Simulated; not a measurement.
Rows from a G0W0 calculation on Zr2CO2/Zr2CO2 (MXene bilayer) (G0W0 on LDA, plane waves, PAW; PAW set soft_1; 6×6×1 mesh, 392 empty bands, screening to 55 eV, PAW set soft_1 files), in eV. Spin-orbit coupling is left out.

```tsv
row	k	band	start	Σx	Σc at the solution	Vxc
A	(0.000, -0.500, 0.000)	c2	-4.326	-12.580	-3.506	-17.094
B	(0.000, -0.500, 0.000)	v2	-6.652	-19.927	2.873	-17.219
C	Γ	v1	-5.295	-18.712	1.946	-17.107
D	Γ	c1	-3.934	-11.088	-4.795	-17.054
E	(0.000, -0.500, 0.000)	v1	-6.344	-18.898	2.309	-16.815
F	(0.000, -0.500, 0.000)	c1	-4.824	-12.533	-3.480	-17.008
```

Work out each quasiparticle level and how far it moved.

The quasiparticle equation reads E = start + Σx + Σc(E) − Vxc.

```tsv
row	E (eV)	shift (eV)
A	-3.319	+1.008
B	-6.486	+0.165
C	-4.954	+0.341
D	-2.764	+1.171
E	-6.117	+0.226
F	-3.829	+0.996
```

Limits: not at the basis limit; coarse mesh for a sheet; no spin-orbit coupling.

Measured cost of this study's runs, whether or not they are used above (Zr2CO2, 10 atoms, cutoff 420 eV), all on 8 threads of Arm Neoverse V2, shared host:

| run | level | k-mesh | empty bands | screening cutoff | frequencies | runs | wall time |
| --- | --- | --- | --- | --- | --- | --- | --- |
| cell relaxation | LDA | 9×9×1 | – | – | – | 3 | 30 to 42 s each |
| SCF and bands | LDA | 6×6×1 | – | – | – | 3 | 4.3 to 7.2 s each |
| SCF | LDA | 12×12×1 | – | – | – | 3 | 5 to 7.7 s each |
| G0W0 | LDA | 6×6×1 | 392 | 55 eV | contour deformation | 1 | 3.2 min |
| SCF and bands | HSE06 | 6×6×1 | – | – | – | 3 | 64 to 78 s each |
| SCF and bands | LDA, spin-orbit | 6×6×1 | – | – | – | 3 | 18 to 28 s each |
| G0W0 | LDA | 6×6×1 | 157 | 30 eV | contour deformation | 1 | 46 s |
| G0W0 | HSE06 | 6×6×1 | 182 | 33 eV | contour deformation | 1 | 3.8 min |
| G0W0 | LDA | 6×6×1 | 388 | 55 eV | contour deformation | 1 | 1.8 min |
| G0W0 | LDA | 6×6×1 | 156 | 30 eV | contour deformation | 1 | 36 s |
| G0W0 | LDA | 6×6×1 | 408 | 55 eV | contour deformation | 1 | 3.4 min |
| G0W0 | LDA | 6×6×1 | 164 | 30 eV | contour deformation | 1 | 49 s |

[Paths, hosts, dates, memory and timing lines, banners, echoed tables and standing remarks are left out of the program output.]

[Logs are printed without paths, hosts, clocks, repeated set-up lines and the standing remarks that a program may print on its own settings, such as how far it seeks lower states.]

[Runs of the session that timed out or met a known fault of the program may be left out.]

[Cells called generated may have been cut or substituted from an entry of the Crystallography Open Database or the Materials Project.]

[Hosts, paths, dates, database ids (printed as entryN), source tags and the programs' standing remarks are cut or masked in the printed files.]
